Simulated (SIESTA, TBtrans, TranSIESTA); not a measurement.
# Transport through In chain with one H atom in line, part 2 of 4

Wanted: T(E) and the current-voltage curve of In chain with one H atom in line. The current runs along the third cell vector; the first and last atoms are layers of the leads.

SIESTA 5.4.2, TranSIESTA 5.4.2 and TBtrans 5.4.2; PBE, numerical atomic orbitals (SZP), PseudoDojo norm-conserving files converted to PSML; Green functions with half-infinite leads (the session's first sound run).

So far. Step 2 (Bulk run of the lead): SIESTA lists orbital radii in bohr. The longest on the lead's atoms, 8.35 bohr, is 4.42 Å, so two such orbitals overlap up to 8.83 Å; the nearest atoms of layers two apart are 11.80 Å apart. The projectors of the pseudopotentials let the Hamiltonian reach a little farther than the overlap. Step 3 (Self-consistent junction, 0 V, case first run): The open region is not held to a fixed charge; it ends 0.0029 electron over neutrality, which is small.

### Step 4. Transmission at zero bias, case first run

This step: PBE, numerical atomic orbitals (SZP), PseudoDojo norm-conserving files converted to PSML; open system by non-equilibrium Green functions (TBtrans 5.4.2).

With the Hamiltonian fixed, the transmission follows on an energy grid along the real axis; no further self-consistency is needed.

TBT.fdf reads:

```
TS.Voltage 0 eV
%block TBT.k
  1 0 0 0.0
  0 1 0 0.0
  0 0 1 0.0
%endblock TBT.k
%block TBT.Contour.line
  from -2.0125 eV to 2.0125 eV
  delta 0.025 eV
  method mid-rule
%endblock TBT.Contour.line
TBT.T.Bulk true
TBT.DOS.Gf true
TBT.T.Eig 3
TBT.Elecs.Eta 0.0001 eV
TBT.DOS.A true
TBT.Current.Orb true
%include DEV.fdf
```

The run is started by

```bash
$ OMP_NUM_THREADS=1 mpirun -n 2 tbtrans TBT.fdf > main.tbt0.out
```

Output:

```text
[set-up: chosen lines alone; mixer, timer, moment and ruler lines and repeats of a warning are left out throughout]
                           *  WELCOME TO TBtrans  *
reinit: Reading from file TBT.fdf
reinit: System Label: DEV
tbt: Number of transport k-points = 1
tbt: Electronic temperature (reference)             =  300.0000 K
tbt: No applied bias
tbt:           >> Electrodes <<
tbt: >> Left
tbt:   Chemical shift                               =    0.000000 eV
tbt:   Electronic temperature                       =  300.000000 K
tbt:   Electrode self-energy imaginary Eta          =  0.1000E-03 eV
tbt: >> Right
tbt:   Chemical shift                               =    0.000000 eV
tbt:   Electronic temperature                       =  300.000000 K
tbt:   Electrode self-energy imaginary Eta          =  0.1000E-03 eV
ts:              >> TBtrans contour <<
 Left principal cell is perfect!
 Right principal cell is perfect!
Region (5): [A]-device
  [ 4 -- 8 ]
  [ 1 -- 3 ]
  [ 4 -- 5 ]
  [ 9 -- 11 ]
  [ 7 -- 8 ]
Region (2): [TRI] device region
tbt: [memory] sum of electrode and sparse: 471.094 kB
tbt: Estimated file size of DEV.TBT.nc: 2.120 MB
[...]
Currents (ensure entire Fermi function window):
Left -> Right, V [V] / I [A]:  0.00000     V /  0.00000     A
Left -> Right, V [V] / P [W]:  0.00000     V /  0.00000     W
```

The job ended after 1.4 s (2 MPI ranks of Arm Neoverse V1, shared host; peak memory 0.18 GiB).

This step gave:

| Property | Result |
| --- | --- |
| transmission at the Fermi level | 2.813 |
| open channels of the lead | 2.998 |
| conductance | 2.808 G₀ |
| thermopower | -1.282 μV/K |

One spin; set to 0 where a lead has no channel. Transmission against energy, zero at the Fermi level:

```csv
energy (eV),transmission
-2.000,0.563
-1.900,0
-1.800,0
-1.700,0
-1.600,0
-1.500,0
-1.400,0
-1.300,0
-1.200,0.162
-1.100,0.350
-1.000,0.470
-0.900,0.552
-0.800,0.613
-0.700,0.658
-0.600,0.695
-0.500,0.724
-0.400,0.748
-0.300,0.768
-0.200,0.785
-0.100,2.80
0.000,2.81
0.100,2.82
0.200,2.83
0.275,2.83
0.300,2.83
0.400,2.82
0.500,2.82
0.600,2.81
0.700,2.80
0.800,2.79
0.900,2.78
1.000,2.77
1.100,2.76
1.200,2.74
1.300,2.73
1.400,2.72
1.500,2.71
1.600,2.70
1.700,2.69
1.800,2.68
1.900,2.67
2.000,2.65
```

Mulliken DOS an atom, one spin over height of the atomic layer and energy from the Fermi level.

log10 of the mean of each cell in states/eV. Values, 12 rows by 5 columns:
```
-0.3 -0.3 -1.4 -0.3 -0.3
-0.4 -0.3 -1.4 -0.3 -0.4
-0.4 -0.3 -1.3 -0.3 -0.4
-0.4 -0.2 -1.3 -0.2 -0.4
-0.3 -0.1 -1.2 -0.1 -0.3
-0.1  0.0 -1.1  0.0 -0.1
 0.0  0.1 -1.0  0.1  0.0
-1.1 -1.2 -1.6 -1.2 -1.1
-1.1 -1.2 -1.7 -1.2 -1.1
-1.4 -1.5 -1.9 -1.5 -1.4
-2.6 -2.7 -2.9 -2.7 -2.6
-1.7 -1.8 -2.5 -1.8 -1.7
```
Columns: height of the atomic layer (Å) from 10.3 to 19.6 (not evenly spaced); rows upwards: energy from the Fermi level (eV) from -2 to 2.

One spin. The open channels of the lead by energy, zero at the Fermi level:

energy (eV), open channels of the lead and a bar:
```
   -2.000       1.00 ##########
   -1.800       0.00 
   -1.600       0.00 
   -1.400       0.00 
   -1.200       1.00 ##########
   -1.000       1.00 ##########
   -0.800       1.00 ##########
   -0.600       1.00 ##########
   -0.400       1.00 ##########
   -0.200       1.00 ##########
    0.000       3.00 ##############################
    0.200       3.00 ##############################
    0.400       3.00 ##############################
    0.600       3.00 ##############################
    0.800       3.00 ##############################
    1.000       3.00 ##############################
    1.200       3.00 ##############################
    1.400       3.00 ##############################
    1.600       3.00 ##############################
    1.800       3.00 ##############################
    2.000       3.00 ##############################
```

The density of states, device has structure finer than the step of the table below, so its rows give means over 0.1 eV, whole bins alone (the curve runs from -2 to 2 eV). Peaks (eV: height): -0.15: 18.4.

One spin; device region. Density of states, device against energy, zero at the Fermi level; means over each step:

energy (eV), density of states, device (states/eV) and a bar:
```
     -1.9        0.0 
     -1.8        0.0 
     -1.7        0.0 
     -1.6        0.0 
     -1.5        0.0 
     -1.4        0.0 
     -1.3        0.0 
     -1.2        0.2 #
     -1.1        0.2 #
     -1.0        0.3 #
     -0.9        0.3 #
     -0.8        0.3 #
     -0.7        0.3 #
     -0.6        0.3 #
     -0.5        0.3 #
     -0.4        0.3 #
     -0.3        0.3 #
     -0.2        2.6 #########
     -0.1        8.7 ##############################
      0.0        4.7 ################
      0.1        3.8 #############
      0.2        3.4 ############
      0.3        3.0 ##########
      0.4        2.8 ##########
      0.5        2.6 #########
      0.6        2.4 ########
      0.7        2.3 ########
      0.8        2.2 #######
      0.9        2.1 #######
      1.0        2.0 #######
      1.1        1.9 #######
      1.2        1.9 #######
      1.3        1.9 ######
      1.4        1.8 ######
      1.5        1.8 ######
      1.6        1.8 ######
      1.7        1.8 ######
      1.8        1.8 ######
      1.9        1.9 ######
```

Table of eigenchannel transmission by energy, zero at the Fermi level:

```csv
energy (eV),channel 1,channel 2,channel 3
-2.000,0.563,6.0e-11,6.0e-11
-1.900,5.5e-7,6.0e-11,6.0e-11
-1.800,2.3e-7,6.0e-11,6.0e-11
-1.700,4.5e-7,6.0e-11,6.0e-11
-1.600,3.9e-5,6.0e-11,6.0e-11
-1.500,5.2e-7,6.0e-11,6.0e-11
-1.400,1.6e-7,6.0e-11,6.0e-11
-1.300,2.2e-7,5.9e-11,5.9e-11
-1.200,0.162,5.9e-11,5.9e-11
-1.100,0.350,5.9e-11,5.9e-11
-1.000,0.470,5.9e-11,5.9e-11
-0.900,0.552,5.8e-11,5.8e-11
-0.800,0.613,5.6e-11,5.6e-11
-0.700,0.658,5.4e-11,5.4e-11
-0.600,0.695,4.9e-11,4.9e-11
-0.500,0.724,4.1e-11,4.1e-11
-0.400,0.748,5.0e-11,5.0e-11
-0.300,0.768,9.5e-10,9.5e-10
-0.200,0.785,1.2e-7,1.2e-7
-0.100,0.998,0.998,0.800
0.000,1.000,1.000,0.813
0.100,0.999,0.999,0.825
0.200,0.996,0.996,0.835
0.300,0.992,0.992,0.844
0.400,0.986,0.986,0.852
0.500,0.980,0.980,0.859
0.600,0.972,0.972,0.866
0.700,0.964,0.964,0.872
0.800,0.956,0.956,0.878
0.900,0.948,0.948,0.883
1.000,0.939,0.939,0.888
1.100,0.931,0.931,0.893
1.200,0.923,0.923,0.897
1.300,0.915,0.915,0.901
1.400,0.908,0.908,0.905
1.500,0.909,0.901,0.901
1.600,0.912,0.893,0.893
1.700,0.915,0.887,0.887
1.800,0.919,0.880,0.880
1.900,0.922,0.873,0.873
2.000,0.924,0.865,0.865
```

The conductance is 2.81 G0. The largest eigenchannels at the Fermi level pass 1.00, 1.00 and 0.81. By hand: With G0 = 2e²/h = 77.48 µS, G = 2.81 × 77.48 µS = 218 µS, a resistance of 4.60 kΩ. The shot noise follows from the channels: F = ΣT(1 − T)/ΣT = 0.152 / 2.81 = 0.054.

### Step 5. The open system under bias, bias 0.1 V

This step: PBE, numerical atomic orbitals (SZP), PseudoDojo norm-conserving files converted to PSML; open system by non-equilibrium Green functions (TranSIESTA 5.4.2).

The lower lead's level is set to +0.05 eV and the upper one's to -0.05 eV. The run starts from the density of the voltage before, since a large jump in bias often fails to converge.

DEV.fdf reads:

```
SystemLabel DEV
NumberOfAtoms 11
NumberOfSpecies 2
%block ChemicalSpeciesLabel
  1 49 In
  2 1 H
%endblock ChemicalSpeciesLabel
LatticeConstant 1.0 Ang
%block LatticeVectors
  9.000000 0.000000 0.000000
  0.000000 9.000000 0.000000
  0.000000 0.000000 29.944400
%endblock LatticeVectors
AtomicCoordinatesFormat Ang
%block AtomicCoordinatesAndAtomicSpecies
  4.500000 4.500000 1.475000 1
  4.500000 4.500000 4.425000 1
  4.500000 4.500000 7.375000 1
  4.500000 4.500000 10.325000 1
  4.500000 4.500000 13.275000 1
  4.500000 4.500000 14.972200 2
  4.500000 4.500000 16.669400 1
  4.500000 4.500000 19.619400 1
  4.500000 4.500000 22.569400 1
  4.500000 4.500000 25.519400 1
  4.500000 4.500000 28.469400 1
%endblock AtomicCoordinatesAndAtomicSpecies
XC.Functional GGA
XC.Authors PBE
PAO.BasisSize SZP
PAO.EnergyShift 0.01 Ry
PAO.SplitNorm 0.15
Mesh.Cutoff 250 Ry
ElectronicTemperature 300 K
Spin non-polarized
MaxSCFIterations 120
SCF.MustConverge true
SCF.DM.Tolerance 0.002
SCF.H.Tolerance 0.03 eV
TS.SCF.DM.Tolerance 0.0001
TS.SCF.H.Tolerance 3.675e-04 Ry
SCF.Mixer.Method Pulay
SCF.Mixer.Weight 0.1
SCF.Mixer.History 4
WriteMullikenPop 1
%block kgrid.MonkhorstPack
  1 0 0 0.0
  0 1 0 0.0
  0 0 6 0.0
%endblock kgrid.MonkhorstPack
%block TS.Elecs
  Left
  Right
%endblock TS.Elecs
%block TS.Elec.Left
  HS ELEC.TSHS
  DM-init bulk
  chemical-potential Left
  semi-inf-direction -A3
  electrode-position 1
  bulk true
  Eta 0.0001 eV
  Out-of-core true
  tbt.Out-of-core false
%endblock TS.Elec.Left
%block TS.Elec.Right
  HS ELEC.TSHS
  DM-init bulk
  chemical-potential Right
  semi-inf-direction +A3
  electrode-position end -1
  bulk true
  Eta 0.0001 eV
  Out-of-core true
  tbt.Out-of-core false
%endblock TS.Elec.Right
%block TS.ChemPots
  Left
  Right
%endblock TS.ChemPots
%block TS.ChemPot.Left
  mu V/2
  contour.eq
    begin
      C-Left
      T-Left
    end
%endblock TS.ChemPot.Left
%block TS.Contour.C-Left
  part circle
  from -40.0 eV + V/2 to -10 kT + V/2
  points 25
  method g-legendre
%endblock TS.Contour.C-Left
%block TS.Contour.T-Left
  part tail
  from prev to inf
  points 10
  method g-fermi
%endblock TS.Contour.T-Left
%block TS.ChemPot.Right
  mu -V/2
  contour.eq
    begin
      C-Right
      T-Right
    end
%endblock TS.ChemPot.Right
%block TS.Contour.C-Right
  part circle
  from -40.0 eV - V/2 to -10 kT - V/2
  points 25
  method g-legendre
%endblock TS.Contour.C-Right
%block TS.Contour.T-Right
  part tail
  from prev to inf
  points 10
  method g-fermi
%endblock TS.Contour.T-Right
TS.Elecs.Neglect.Principal true
TS.Contours.Eq.Pole 2.5 eV
%block TS.Contours.nEq
  neq
%endblock TS.Contours.nEq
%block TS.Contour.nEq.neq
  part line
  from -|V|/2 - 5 kT to |V|/2 + 5 kT
  delta 0.02 eV
  method mid-rule
%endblock TS.Contour.nEq.neq
SaveElectrostaticPotential true
DM.UseSaveDM true
SolutionMethod transiesta
TS.Voltage 0.1 eV
TS.SCF.dQ.Converge false
TS.Contours.nEq.Eta 0.005 eV
```

The run is started by

```bash
$ OMP_NUM_THREADS=1 mpirun -n 2 siesta DEV.fdf > main.scf0.1.out
```

Output:

```text
[set-up: chosen lines alone; mixer, timer, moment and ruler lines and repeats of a warning are left out throughout]
                           *  WELCOME TO SIESTA  *
reinit: Reading from file DEV.fdf
reinit: System Label: DEV
Semicore shell(s) with 10 electrons included in the valence for In
# WARNING: This information might be incomplete!
siesta: System type = chain
initatomlists: Number of atoms, orbitals, and projectors:     11   144   185
redata: Spin configuration                          = none
redata: Mesh Cutoff                                 =   250.0000 Ry
redata: Max. number of SCF Iter                     =      120
Total number of electrons:   131.000000
siesta: k-grid: Number of k-points = 4
ts: Voltage                                         =    0.1000 Volts
ts: Electronic temperature                          =  300.000000 K
ts: Solution method                                 =    BTD
ts:           >> Electrodes <<
ts: >> Left
ts:   Semi-infinite direction for electrode         = negative wrt. E3
ts:   Chemical shift                                =    0.050000 eV
ts:   Electronic temperature                        =  300.000000 K
ts:   Bulk H, S in electrode region                 =    T
ts: >> Right
ts:   Semi-infinite direction for electrode         = positive wrt. E3
ts:   Chemical shift                                =   -0.050000 eV
ts:   Electronic temperature                        =  300.000000 K
ts:   Bulk H, S in electrode region                 =    T
ts:            >> Residual contour <<
ts:    Number of poles                              =   16
ts:    Number of poles                              =   16
ts:          >> Equilibrium contour <<
ts:         >> non-Equilibrium contour <<
 Left principal cell is perfect!
 Right principal cell is perfect!
Attempting to read DM, EDM from TSDE file... Succeeded...
                     *  WELCOME TO TRANSIESTA  *
InitMesh: MESH = 90 x 90 x 288 = 2332800
InitMesh: Mesh cutoff (required, used) =   250.000   255.656 Ry
[...]
transiesta: Charge distribution, target =    131.00000
Total charge                  [Q]  :    131.00333
Device                        [D]  :     52.38321
Left                          [E1] :    38.36316
Left                 / device [C1] :     0.62848
Right                         [E2] :    38.36316
Right                / device [C2] :     0.62848
Other                         [O]  :      0.63684
Excess charge                [dQ]  :  3.33435E-03
ts-q:         D        E1        C1        E2        C2         dQ
ts-q:    52.300    38.363     0.602    38.363     0.634 -0.101E+00
[...]
iscf     Eharris(eV)        E_KS(eV)     FreeEng(eV)     dDmax    Ef(eV) dHmax(eV)
ts-scf:    1   -22498.165582   -22498.665360   -22498.665360  0.034171 -3.455735  1.017758
ts-q:    52.819    38.363     0.657    38.363     0.615  0.455E+00
ts-scf:    2   -22500.523935   -22500.231067   -22500.231067  0.089854 -3.455735  3.864308
ts-q:    52.354    38.363     0.624    38.363     0.618 -0.409E-01
ts-scf:    3   -22497.088379   -22498.913479   -22498.913479  0.069531 -3.455735  0.606058
ts-q:    52.392    38.363     0.618    38.363     0.631  0.458E-02
ts-scf:    4   -22499.278474   -22499.101724   -22499.101724  0.012524 -3.455735  0.083861
ts-q:    52.386    38.363     0.618    38.363     0.631 -0.913E-03
ts-scf:    5   -22499.065445   -22499.083954   -22499.083954  0.001167 -3.455735  0.054021
ts-q:    52.389    38.363     0.617    38.363     0.632  0.131E-02
ts-scf:    6   -22499.095165   -22499.089428   -22499.089428  0.000813 -3.455735  0.035838
ts-q:    52.387    38.363     0.616    38.363     0.633 -0.140E-02
ts-scf:    7   -22499.061088   -22499.075399   -22499.075399  0.001226 -3.455735  0.008108
ts-q:    52.388    38.363     0.616    38.363     0.633 -0.302E-03
ts-scf:    8   -22499.084323   -22499.079822   -22499.079822  0.000391 -3.455735  0.011141
ts-q:    52.387    38.363     0.616    38.363     0.633 -0.779E-03
ts-scf:    9   -22499.075200   -22499.077530   -22499.077530  0.000233 -3.455735  0.004892
ts-q:    52.387    38.363     0.616    38.363     0.633 -0.108E-02
ts-scf:   10   -22499.075093   -22499.076330   -22499.076330  0.000062 -3.455735  0.003900
SCF Convergence by DM+H criterion
max |DM_out - DM_in|         :     0.0000617803
max |H_out - H_in|      (eV) :     0.0038998254
     Q(TS) - Q(dev)          :    -0.0010802516
SCF cycle converged after 10 iterations
[...]
siesta: E_KS(eV) =           -18071.4882
[...]
Max    2.576527    constrained
[...]
Max    2.576527    constrained
[...]
transiesta: Charge distribution, target =    131.00000
Total charge                  [Q]  :    130.99892
Device                        [D]  :     52.38705
Left                          [E1] :    38.36316
Left                 / device [C1] :     0.61572
Right                         [E2] :    38.36316
Right                / device [C2] :     0.63300
Other                         [O]  :      0.63684
Excess charge                [dQ]  : -1.08025E-03
[...]
siesta: Final energy (eV):
siesta:  Band Struct. =   -2021.435836
siesta:       Kinetic =   11424.917060
siesta:       Hartree =   11412.366364
siesta:         Edftu =       0.000000
siesta:       Eso     =       0.000000
siesta:    Ext. field =       0.000000
siesta:         Exch. =   -5131.655685
siesta:         Corr. =    -319.776742
siesta:     Bulk bias =       0.000000
siesta:   Exch.-corr. =   -5451.432428
siesta:  Ion-electron =  -33127.781818
siesta:       Ion-ion =   -2329.557415
siesta:       Ekinion =       0.000000
siesta: D3 dispersion =       0.000000
siesta:         Total =  -18071.488237
ts:         E-dN  =      -0.045613
ts:     Band Stru =    -824.771106
ts:       Kinetic =    4578.568948
ts:      Ion-elec =  -30709.021799
ts:         Total =  -22499.076330
siesta:         Fermi =      -3.455735
siesta: Atomic forces (eV/Ang):
siesta:      1   -0.000000    0.000000   -0.024191
siesta:      2   -0.000000    0.000000    0.009422
siesta:      3   -0.000000    0.000000   -0.123774
siesta:      4    0.000000    0.000000    0.176574
siesta:      5   -0.000000    0.000000   -2.576527
siesta:      6    0.000000   -0.000000    0.008653
siesta:      7    0.000000    0.000000    2.572590
siesta:      8   -0.000000   -0.000000   -0.199540
siesta:      9    0.000000   -0.000000    0.178111
siesta:     10    0.000000    0.000000   -0.018211
siesta:     11   -0.000000    0.000000   -0.019901
siesta: ----------------------------------------
siesta:    Tot   -0.000000    0.000000   -0.016794
[...]
WARNING: BASIS_ENTHALPY and BASIS_HARRIS_ENTHALPY files are deprecated. They will be removed in future releases.
[...]
Mulliken Atomic Populations:
Atom #   charge [q] valence [e]  Species
     1     0.000000   13.000000  In
     2    -0.000801   13.000801  In
     3     0.011362   12.988638  In
     4    -0.030388   13.030388  In
     5     0.317853   12.682147  In
     6    -0.589902    1.589902  H
     7     0.325459   12.674541  In
     8    -0.034426   13.034426  In
     9     0.002898   12.997102  In
    10    -0.000975   13.000975  In
    11    -0.000000   13.000000  In
--------------------
 Total     0.001080
[...]
dhscf: Vacuum level (max, mean) =    0.053943   -0.026107 eV
[...]
Job completed
Job completed
```

Elapsed: 20 s, on 2 MPI ranks; peak memory 0.75 GiB.

This step gave:

| Item | Value |
| --- | --- |
| excess charge of the open region | -0.00108 e |

Electrostatic, mean over the points within 1.5 Å of the atoms' projections. Table of potential energy less that at 0 V, bias 0.1 V by z:

z (Å), potential energy less that at 0 V, bias 0.1 V (eV) and a bar from the least value:
```
        0     0.0500 ##############################
        1     0.0455 #############################
        2     0.0408 ###########################
        3     0.0359 ##########################
        4     0.0312 ########################
        5     0.0270 #######################
        6     0.0251 ######################
        7     0.0283 #######################
        8     0.0276 #######################
        9    -0.0034 #############
       10    -0.0251 #######
       11    -0.0166 #########
       12     0.0002 ##############
       13     0.0145 ###################
       14     0.0102 ##################
       15     0.0006 ###############
       16    -0.0086 ############
       17    -0.0135 ##########
       18    -0.0088 ############
       19    -0.0068 ############
       20    -0.0069 ############
       21    -0.0223 #######
       22    -0.0424 #
       23    -0.0405 ##
       24    -0.0354 ###
       25    -0.0348 ####
       26    -0.0364 ###
       27    -0.0392 ##
       28    -0.0425 #
       29    -0.0464
```

The open region is not held to a fixed charge; it ends 0.0011 electron under neutrality, which is small. Over a third of the bias falls in the electrode layers or within 2 Å of them; a longer scattering region was not tried.

[end of part 2 of 4]

[Logs are printed without paths, hosts, clocks, repeated set-up lines and the standing remarks that a program may print on its own settings, such as how far it seeks lower states.]

[Hosts, paths, dates, database ids (printed as entryN), source tags and the programs' standing remarks are cut or masked in the printed files.]

[The hand estimate by Mott's formula is printed only where it lies within 25 % of the full integral.]
